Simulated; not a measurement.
# Calculated records

## Work function of W(100): what the settings cost and change

The cell holds 7 atoms: 7 W. Its edges and angles: a = 3.160 Å, b = 3.160 Å, c = 27.480 Å, α = 90.0°, β = 90.0°, γ = 90.0°. Vacuum lies along c.

```
method                                   : plane-wave DFT, PBE, built-in PAW
program                                  : unnamed code
settings of one run                      : metal W, face 100, setting cutoff 200 eV
cost                                     : 13 runs, 12 min in all on 2 threads of Arm Neoverse N1, shared host (the runs of this entry)
notes                                    : The program’s warnings: cutoff below recommended, model core unresolved on the dense grid and vacuum density over bound. Against the finest mesh, 20 points along a, the coarser ones are off by +0.82 (2), +0.07 (4) and +0.02 (9) eV. The program marks the value as in doubt in “cutoff 200 eV”. The ladder’s slabs use the tabulated experimental lattice constant (two decimals; a low-temperature value for the alkali metals). This open face is not relaxed here, and relaxation moves such faces by up to a few tenths of an eV.
work function, cutoff 420 eV             : 4.206 eV
work function, cutoff 600 eV             : 4.206 eV
work function, mesh 2x2                  : 5.031 eV
work function, Gaussian smearing 0.05 eV : 4.159 eV
```

The run at the highest cutoff gives 4.21 eV, and the settings tried spread the value from 4.16 to 5.03 eV. Against 600 eV, a cutoff of 200 eV is off by +0.149 eV.

[Logs are printed without paths, hosts, clocks, repeated set-up lines and the standing remarks that a program may print on its own settings, such as how far it seeks lower states.]

[Hosts, paths, dates, database ids (printed as entryN), source tags and the programs' standing remarks are cut or masked in the printed files.]

[Maps of the electrostatic potential energy from the program leave out the sawtooth potential of an applied field or a dipole correction, so their vacuum need not be flat; planar profiles and work functions include it.]
